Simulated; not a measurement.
# A low-energy model for RbSmTe2 (R-3m): bands, U and J

Aim: U, U′ and J for the Sm f shell of RbSmTe2 (R-3m).

Program: an electronic-structure code. Level of theory: non-magnetic LDA, then constrained RPA, plane waves, PAW. Results are calculated unless marked as measured.

## (1) Set-up

Symmetry: R-3m, No. 166, trigonal system. The conventional cell has a = 4.596 Å, b = 4.596 Å, c = 25.523 Å, α = 90.00°, β = 90.00°, γ = 120.00°. Nearest to Rb lie 6 Te at 3.66 Å. Nearest to Sm lie 6 Te at 3.17 Å. Nearest to Te lie 3 Sm at 3.17 Å and 3 Rb at 3.66 Å. Farther neighbours and most contacts between anions are not listed.

The cell and positions are those that the Materials Project relaxed with its own functionals (PBE, PBE+U or r2SCAN), kept fixed. At the settings of the band run the largest force is still 0.41 eV/Å. Spin-orbit coupling is left out unless a step names it. The default PAW set here is soft_2. Its files were made with PBE.

## (2) LDA bands and orbital weights

This step: DFT, LDA, plane waves, PAW.

input.yaml reads:

```yaml
crystal:
  lattice:
    - [-3.82854034, -3.82854034, -7.07858701]
    - [-3.82854034, -7.07858701, -3.82854034]
    - [-7.07858701, -3.82854034, -3.82854034]
  atoms:
    - { symbol: Rb, position: [0.0, 0.0, 0.0] }
    - { symbol: Sm, position: [0.5, 0.5, 0.5] }
    - { symbol: Te, position: [0.76530012, 0.76530012, 0.76530012] }
    - { symbol: Te, position: [0.23469988, 0.23469988, 0.23469988] }
kpoints:
  mp_grid: { grid: [8, 8, 8] }
  band_path:
    path:
      - [[0.0, 0.0, 0.0], [0.5, 0.5, 0.5], [0.81711828, 0.18288172, 0.5]]
      - [[0.5, -0.18288172, 0.18288172], [0.5, 0.0, 0.0], [0.0, 0.0, 0.0], [0.34144086, -0.34144086, 0.0]]
      - [[0.65855914, 0.0, 0.34144086], [0.5, 0.0, 0.5], [0.0, 0.0, 0.0]]
    npoints: 10
hamiltonian:
  xc: lda
scf:
  occupations: { method: gaussian, width: 0.08 }
  n_extra_bands: 21
  max_iter: 150
output:
  eigenvalues: true
  forces: true
  stress: true
  fatbands: true
  write_density: true
  write_potential: true
  elf: true
  volumetric_format: npy
```

Command:

```sh
$ dft run input.yaml --threads 4 --pin off --max-ram 9216MiB --backend cpu --events-out ev --progress --plain --runs-dir out
```

Numbers of over 12 decimals in the logs are rounded to 6 here.

The log of the run:

```text
basis.fft_grid_basis auto: the FFT boxes are laid along the combinations [[1, -1, 0], [0, 1, 0], [0, -1, 1]] of the cell's own vectors, 4.596, 8.912 and 4.596 Å long. The dense box has 32×60×32 points. Along the cell's own vectors, as sized, it would have 60×60×60, 3.52 times as many. Of the 12 symmetry operations that the crystal satisfies within crystal.symmetry.tolerance (time reversal apart; of a slab, those that [...]
Sm: projections on atomic orbitals take those of the free atom [Kr 4d10] 4f6 5s2 5p6 5d0 6s2, of charge +0.00 (hamiltonian.pseudopotentials.projection_atoms); the dataset's partial waves leave at most 1.0e-3 of an orbital's norm unspanned inside its sphere
scf.n_extra_bands = 21 over 29 filled bands (N_el = 57.0): the run solves 50 bands
Engine: dft, aarch64-unknown-linux-gnu
Pseudopotentials: kind: paw
Pseudopotential: Rb, paw, valence charge 9, recommended cutoff 420 eV (normal), Rb.paw
Pseudopotential: Sm, paw, valence charge 16, recommended cutoff 420 eV (normal), Sm.paw
Pseudopotential: Te, paw, valence charge 16, recommended cutoff 420 eV (normal), Te.paw
Functional definition: SPW92
  exchange = slater_x
  correlation = pw_c
Crystal: 4 atoms, lattice volume = 155.650 Å³
Basis set: ecut = 420 eV, 3077 PW (Γ), FFT grids on a1−a2, a2, −a2+a3
Bands: 50, of which v1, the nominal top of the filled ones, is band 29 counted from 1 (28 counted from 0)
Symmetry: 12 space group operations
Space group: R-3m (ITA 166), of the structure as read, at distance tolerance 5.4e-5 Å
k-points: 65 of 512
Non-local potential: Rb, projectors of the file, l = 0: 3, l = 1: 2, l = 2: 2
Non-local potential: Sm, projectors of the file, l = 0: 3, l = 1: 2, l = 2: 2, l = 3: 3
Non-local potential: Te, projectors of the file, l = 0: 2, l = 1: 2, l = 2: 2, l = 3: 2
PAW form: soft (Blöchl's): semilocal exchange-correlation on the pseudo side does not see the compensation charge
PAW frozen core: Rb, regenerated for the run's functional, and the local potential with it (the file was generated under x = pbe(κ = 0.804, μ = 0.219515), c = pbe(β = 0.066725))
PAW frozen core: Sm, regenerated for the run's functional, and the local potential with it (the file was generated under x = pbe(κ = 0.804, μ = 0.219515), c = pbe(β = 0.066725))
PAW frozen core: Te, regenerated for the run's functional, and the local potential with it (the file was generated under x = pbe(κ = 0.804, μ = 0.219515), c = pbe(β = 0.066725))
PAW one-centre angular grid: Rb, 110 points (default); XC on 64 Gauss nodes
PAW one-centre angular grid: Sm, 590 points (default); XC on 64 Gauss nodes
PAW one-centre angular grid: Te, 590 points (default); XC on 64 Gauss nodes
Initial density: superposition of atomic densities (neutral atoms: chi_scale 0, normalization atom), corrected by the library's trained network
Initial wavefunctions: pseudopotential atomic-orbital guess
Functional: x = slater, c = lda
SCF iter   1: F=—  HF=-24874.181009 eV  |F-HF|=—  |Δ(HF+E_count)|=         —  Δρ=1.21e-2  dr2=2.76e-1  ethr=1.77e-3  ⟨swp⟩=6.0  Hψ=14656  notcnv=0  defer=498
preconditioner: auto → LDOS  [metal: Δε(μ)=0.000 eV  Ē_g=9.421 eV  σ=0.080 eV  W_gap=0.00  n_scr=30 (ndim 8)  ℏωp=15.5 eV  f_vac=0.075  D(μ)=67.46/eV (n_scr^D=1834)  β→1.0]
SCF iter   2: F=—  HF=-24874.171694 eV  |F-HF|=—  |Δ(HF+E_count)|=   9.31e-3  Δρ=5.73e-3  dr2=2.42e-2  ethr=4.84e-4  ⟨swp⟩=1.9  Hψ=4026  notcnv=0  defer=608
SCF iter   3: F=—  HF=-24874.204177 eV  |F-HF|=—  |Δ(HF+E_count)|=   3.25e-2  Δρ=2.79e-2  dr2=3.80e-1  ethr=4.25e-5  ⟨swp⟩=2.1  Hψ=3210  notcnv=0  defer=608
SCF iter   4: F=—  HF=-24874.238973 eV  |F-HF|=—  |Δ(HF+E_count)|=   3.48e-2  Δρ=4.33e-2  dr2=9.33e-1  ethr=4.25e-5  ⟨swp⟩=2.0  Hψ=3948  notcnv=0  defer=608  recentre
SCF iter   5: F=—  HF=-24874.164005 eV  |F-HF|=—  |Δ(HF+E_count)|=   7.50e-2  Δρ=2.72e-3  dr2=6.31e-3  ethr=4.25e-5  ⟨swp⟩=1.1  Hψ=2605  notcnv=0  defer=608
SCF iter   6: F=—  HF=-24874.163779 eV  |F-HF|=—  |Δ(HF+E_count)|=   2.26e-4  Δρ=1.48e-3  dr2=2.42e-3  ethr=1.11e-5  ⟨swp⟩=1.0  Hψ=2596  notcnv=0  defer=608
SCF iter   7: F=—  HF=-24874.163491 eV  |F-HF|=—  |Δ(HF+E_count)|=   2.88e-4  Δρ=8.44e-4  dr2=1.29e-3  ethr=4.24e-6  ⟨swp⟩=1.0  Hψ=2596  notcnv=0  defer=608
SCF iter   8: F=—  HF=-24874.163447 eV  |F-HF|=—  |Δ(HF+E_count)|=   4.39e-5  Δρ=5.78e-4  dr2=6.38e-4  ethr=2.26e-6  ⟨swp⟩=1.0  Hψ=2596  notcnv=0  defer=608
SCF iter   9: F=—  HF=-24874.163423 eV  |F-HF|=—  |Δ(HF+E_count)|=   2.48e-5  Δρ=6.25e-4  dr2=2.26e-4  ethr=1.12e-6  ⟨swp⟩=1.0  Hψ=2596  notcnv=0  defer=608
SCF iter  10: F=—  HF=-24874.163407 eV  |F-HF|=—  |Δ(HF+E_count)|=   1.52e-5  Δρ=1.30e-4  dr2=1.18e-5  ethr=3.97e-7  ⟨swp⟩=1.0  Hψ=2596  notcnv=0  defer=608
SCF iter  11: F=—  HF=-24874.163406 eV  |F-HF|=—  |Δ(HF+E_count)|=   1.46e-6  Δρ=5.03e-5  dr2=2.20e-6  ethr=2.08e-8  ⟨swp⟩=1.0  Hψ=2736  notcnv=0  defer=594
SCF iter  12: F=—  HF=-24874.163406 eV  |F-HF|=—  |Δ(HF+E_count)|=   5.26e-8  Δρ=5.64e-5  dr2=1.57e-6  ethr=3.85e-9  ⟨swp⟩=1.2  Hψ=2628  notcnv=0  defer=594
SCF iter  13: F=—  HF=-24874.163406 eV  |F-HF|=—  |Δ(HF+E_count)|=   7.43e-8  Δρ=2.75e-5  dr2=3.67e-7  ethr=2.76e-9  ⟨swp⟩=1.0  Hψ=2596  notcnv=0  defer=594
SCF iter  14: F=-24874.163406 eV  HF=-24874.163406 eV  |F-HF|=2.06e-8  |Δ(HF+E_count)|=   3.00e-8  Δρ=4.37e-6  dr2=1.17e-8  ethr=1.75e-10  ⟨swp⟩=16.3  Hψ=26126  notcnv=0
SCF 1 converged in 14 iterations: F = -24874.163406 eV  dr2 = 1.17e-8
  greatest PAW one-centre occupation: 0.999 electrons in one spin orbital (limit 2), on the Te atom at site 3 (counted from 0), in its partial waves of l = 2
NSCF: frozen V_eff on 73 k-points
SCF converged after 14 iterations
Free energy (F): -24874.163406 eV
Harris-Foulkes:  -24874.163406 eV  (|F-HF|=2.06e-8)
Internal energy: -24873.943134 eV  (E = F + TS)
E sigma→0 (E₀):  -24874.053270 eV
Entropy (-TS):   -0.220272 eV (-55.068 meV/atom)
Fermi energy:    6.687898 eV
--- Per-component energies (eV) ---
  E_band       = -708.636204
  E_kinetic    = 897.140281
  E_local      = -5841.670979  (includes V_loc(G=0)·N_el)
  E_nonlocal   = -39.384485
  E_hartree    = 2914.475446
  E_xc         = -554.343430
  E_vxc        = -541.770999  (∫ρ·V_xc dr)
  E_paw        = -17564.820311  (= ΣΔE_a)
  E_vpaw       = -1011.901325  (= ΣTr[D̂ρ^β])
  E_aug_tail   = -0.000385  (compensation charges beyond the density's cutoff)
  E_ewald      = -4687.957957
  E_core_change = 2.618687  (= ΣΔE_core)
  E_smearing   = -0.220272  (= −TS)
  E_closure    = -0.000000  (closes the sum)
  Σ components = -24874.163406   (vs F -24874.163406, Δ=0.00e0)
--- Forces (eV/Å), atoms counted from 1 ---
  atom   1  Rb     0.00000000     0.00000000     0.00000000
  atom   2  Sm     0.00000000     0.00000000     0.00000000
  atom   3  Te    -0.23925058    -0.23925058    -0.23925058
  atom   4  Te     0.23925058     0.23925058     0.23925058
  max |Σ_I F_I| component: 5.55e-17 eV/Å
--- Stress (GPa, compression-positive) ---
       -3.019603      -0.070970      -0.070970
       -0.070970      -3.019603      -0.070970
       -0.070970      -0.070970      -3.019603
  P = ⅓ Tr σ = -3.0196 GPa (-30.196 kbar)
--- Band table (eV; the first three rows and the last of 65) ---
  k-point 0: bands = [... 25 lower, 5.9632, 6.6742, 6.6919, 6.6919, 6.7242, 7.0683, 7.1990, 7.1990, ... 17 higher]
  k-point 1: bands = [... 25 lower, 5.8891, 6.6787, 6.6913, 6.6916, 6.7237, 6.9068, 7.0183, 7.0658, ... 17 higher]
  k-point 2: bands = [... 25 lower, 5.7228, 6.6831, 6.6848, 6.6904, 6.7156, 6.7429, 6.8802, 6.9111, ... 17 higher]
  k-point 64: bands = [... 25 lower, 5.8945, 6.6668, 6.6913, 6.6913, 6.7242, 6.8349, 7.1276, 7.1276, ... 17 higher]
```

It took 14 s on 4 threads of Arm Neoverse V2, shared host; peak memory 0.78 GiB.

Numbers from this step:

```
pressure : -3.020 GPa
```

Electronic bands along the path, in eV, zero at the Fermi level:

```
     point  band 26  band 27  band 28  band 29  band 30  band 31  band 32  band 33
         Γ    -0.72    -0.01     0.00     0.00     0.04     0.38     0.51     0.51
   halfway    -0.76    -0.02     0.00     0.00     0.04     0.22     0.47     0.47
         T    -0.79    -0.02     0.00     0.00     0.04     0.15     0.44     0.44
   halfway    -1.01    -0.01     0.00     0.00     0.04     0.08     0.10     0.16
        H2    -1.53    -0.03    -0.03    -0.01    -0.01     0.03     0.04     0.04
jump to H0    -1.53    -0.03    -0.03    -0.01    -0.01     0.03     0.04     0.04
   halfway    -1.43    -0.03    -0.03    -0.02     0.00     0.03     0.06     0.07
         L    -1.21    -0.04    -0.04    -0.02     0.00     0.03     0.09     0.18
   halfway    -0.97     0.00     0.00     0.00     0.03     0.06     0.19     0.22
         Γ    -0.72    -0.01     0.00     0.00     0.04     0.38     0.51     0.51
   halfway    -1.00    -0.01     0.00     0.00     0.03     0.07     0.08     0.15
        S0    -1.54    -0.03    -0.03    -0.01    -0.01     0.03     0.04     0.04
jump to S2    -1.54    -0.03    -0.03    -0.01    -0.01     0.03     0.04     0.04
   halfway    -1.33    -0.03    -0.03    -0.02     0.00     0.03     0.07     0.10
         F    -1.13    -0.04    -0.03    -0.02     0.00     0.03     0.15     0.20
   halfway    -1.03     0.00     0.00     0.00     0.03     0.06     0.15     0.21
         Γ    -0.72    -0.01     0.00     0.00     0.04     0.38     0.51     0.51
```

Of the projections kept (Sm 5d, Sm 4f, Te 5p), the largest for each band there; the rest of the weight can lie on other orbitals:

```
point     band 26     band 27     band 28     band 29     band 30     band 31     band 32     band 33
    Γ  Te 5p 0.55  Sm 4f 1.00  Sm 4f 1.00  Sm 4f 1.00  Sm 4f 1.00  Sm 4f 0.68  Sm 4f 0.56  Sm 4f 0.56
    T  Te 5p 0.60  Sm 4f 0.99  Sm 4f 1.00  Sm 4f 1.00  Sm 4f 1.00  Sm 4f 0.88  Sm 4f 0.61  Sm 4f 0.61
   H2  Te 5p 0.92  Sm 4f 0.99  Sm 4f 0.99  Sm 4f 0.98  Sm 4f 0.98  Sm 4f 0.98  Sm 4f 0.98  Sm 4f 0.97
   H0  Te 5p 0.92  Sm 4f 0.99  Sm 4f 0.99  Sm 4f 0.98  Sm 4f 0.98  Sm 4f 0.98  Sm 4f 0.98  Sm 4f 0.97
    L  Te 5p 0.84  Sm 4f 1.00  Sm 4f 1.00  Sm 4f 0.99  Sm 4f 1.00  Sm 4f 0.99  Sm 4f 0.92  Sm 4f 0.86
    Γ  Te 5p 0.55  Sm 4f 1.00  Sm 4f 1.00  Sm 4f 1.00  Sm 4f 1.00  Sm 4f 0.68  Sm 4f 0.56  Sm 4f 0.56
```

ELF in the ac plane of the conventional cell at fractional y = 0.000, with atoms of Rb and Sm and Te within 0.2 Å of it. It is the smooth field of the valence electrons, not physical close to the nuclei.

Values, 24 rows by 14 columns, each cell a mean:
```
0.64 0.74 0.72 0.47 0.17 0.07 0.13 0.15 0.09 0.08 0.31 0.62 0.76 0.69
0.16 0.13 0.11 0.18 0.36 0.54 0.65 0.67 0.61 0.46 0.26 0.12 0.11 0.14
0.03 0.06 0.16 0.36 0.55 0.64 0.67 0.68 0.67 0.61 0.47 0.25 0.09 0.04
0.20 0.17 0.14 0.12 0.13 0.17 0.21 0.22 0.20 0.15 0.12 0.12 0.15 0.19
0.53 0.56 0.58 0.50 0.30 0.13 0.07 0.07 0.09 0.21 0.41 0.55 0.57 0.54
0.06 0.17 0.44 0.62 0.68 0.45 0.15 0.09 0.28 0.60 0.68 0.54 0.31 0.09
0.55 0.60 0.64 0.61 0.45 0.22 0.07 0.05 0.12 0.33 0.55 0.65 0.63 0.57
0.41 0.34 0.21 0.10 0.08 0.16 0.26 0.29 0.21 0.09 0.06 0.14 0.28 0.39
0.02 0.02 0.02 0.03 0.06 0.11 0.17 0.18 0.14 0.08 0.04 0.02 0.02 0.02
0.04 0.06 0.14 0.28 0.41 0.47 0.49 0.50 0.48 0.44 0.35 0.21 0.09 0.04
0.15 0.13 0.15 0.30 0.53 0.66 0.69 0.68 0.68 0.60 0.41 0.21 0.13 0.14
0.46 0.63 0.62 0.32 0.14 0.22 0.33 0.35 0.29 0.17 0.20 0.49 0.66 0.53
0.52 0.60 0.53 0.29 0.18 0.30 0.41 0.43 0.37 0.23 0.19 0.41 0.60 0.56
0.08 0.09 0.15 0.34 0.56 0.67 0.69 0.69 0.69 0.64 0.46 0.22 0.10 0.08
0.03 0.05 0.12 0.23 0.32 0.38 0.40 0.40 0.39 0.36 0.28 0.17 0.08 0.04
0.03 0.02 0.02 0.02 0.06 0.13 0.21 0.23 0.18 0.10 0.04 0.02 0.02 0.02
0.52 0.45 0.31 0.15 0.07 0.12 0.20 0.23 0.17 0.09 0.11 0.22 0.38 0.49
0.44 0.52 0.62 0.65 0.54 0.28 0.09 0.06 0.17 0.42 0.61 0.64 0.57 0.47
0.09 0.20 0.45 0.62 0.66 0.42 0.14 0.08 0.25 0.57 0.67 0.55 0.32 0.12
0.56 0.56 0.53 0.41 0.23 0.11 0.08 0.08 0.08 0.14 0.32 0.49 0.56 0.56
0.13 0.12 0.11 0.14 0.19 0.24 0.28 0.29 0.26 0.21 0.16 0.12 0.11 0.12
0.03 0.05 0.15 0.37 0.58 0.68 0.71 0.71 0.69 0.64 0.48 0.26 0.10 0.04
0.27 0.22 0.14 0.14 0.28 0.46 0.59 0.61 0.53 0.37 0.20 0.13 0.18 0.25
0.53 0.73 0.79 0.58 0.20 0.05 0.07 0.09 0.06 0.09 0.39 0.71 0.80 0.61
```
Columns run along a (4.6 Å), rows up along c (25.5 Å), edges of the conventional cell, whose origin can differ from the input's. Atoms in or near the plane, at fractional coordinates: Rb at (0.00, 0.00), Sm at (0.00, 0.50), Te at (0.00, 0.23), Te at (0.00, 0.77).

Valence density in the ac plane of the conventional cell at fractional y = 0.000, with atoms of Rb and Sm and Te within 0.2 Å of it. It is the smooth field of the valence electrons, not physical close to the nuclei.

Values in e/Å³, 24 rows by 14 columns, each cell a mean:
```
 1  1  1  0  0  0  0  0  0  0  0  0  1  1
 0  0  0  0  0  0  0  0  0  0  0  0  0  0
 0  0  0  0  0  0  0  0  0  0  0  0  0  0
 0  0  0  0  0  0  0  0  0  0  0  0  0  0
 1  1  0  0  0  0  0  0  0  0  0  0  0  1
12  6  1  0  0  0  0  0  0  0  0  1  3 10
 1  1  0  0  0  0  0  0  0  0  0  0  1  1
 0  0  0  0  0  0  0  0  0  0  0  0  0  0
 0  0  0  0  0  0  0  0  0  0  0  0  0  0
 0  0  0  0  0  0  0  0  0  0  0  0  0  0
 0  0  0  0  0  0  0  0  0  0  0  0  0  0
 6  4  1  0  0  0  0  0  0  0  0  1  3  5
 4  3  1  0  0  0  0  0  0  0  0  1  2  4
 0  0  0  0  0  0  0  0  0  0  0  0  0  0
 0  0  0  0  0  0  0  0  0  0  0  0  0  0
 0  0  0  0  0  0  0  0  0  0  0  0  0  0
 0  0  0  0  0  0  0  0  0  0  0  0  0  0
 3  2  1  0  0  0  0  0  0  0  0  0  1  2
11  6  1  0  0  0  0  0  0  0  0  1  3  9
 0  0  0  0  0  0  0  0  0  0  0  0  0  0
 0  0  0  0  0  0  0  0  0  0  0  0  0  0
 0  0  0  0  0  0  0  0  0  0  0  0  0  0
 0  0  0  0  0  0  0  0  0  0  0  0  0  0
 2  2  1  0  0  0  0  0  0  0  0  1  1  2
```
Columns run along a (4.6 Å), rows up along c (25.5 Å), edges of the conventional cell, whose origin can differ from the input's. Atoms in or near the plane, at fractional coordinates: Rb at (0.00, 0.00), Sm at (0.00, 0.50), Te at (0.00, 0.23), Te at (0.00, 0.77).

(Continued in part 2 of 2.)

[Paths, hosts, dates, memory and timing lines, banners, echoed tables and standing remarks are left out of the program output.]

[Logs are printed without paths, hosts, clocks, repeated set-up lines and the standing remarks that a program may print on its own settings, such as how far it seeks lower states.]

[Runs of the session that timed out or met a known fault of the program may be left out.]

[Hosts, paths, dates, database ids (printed as entryN), source tags and the programs' standing remarks are cut or masked in the printed files.]
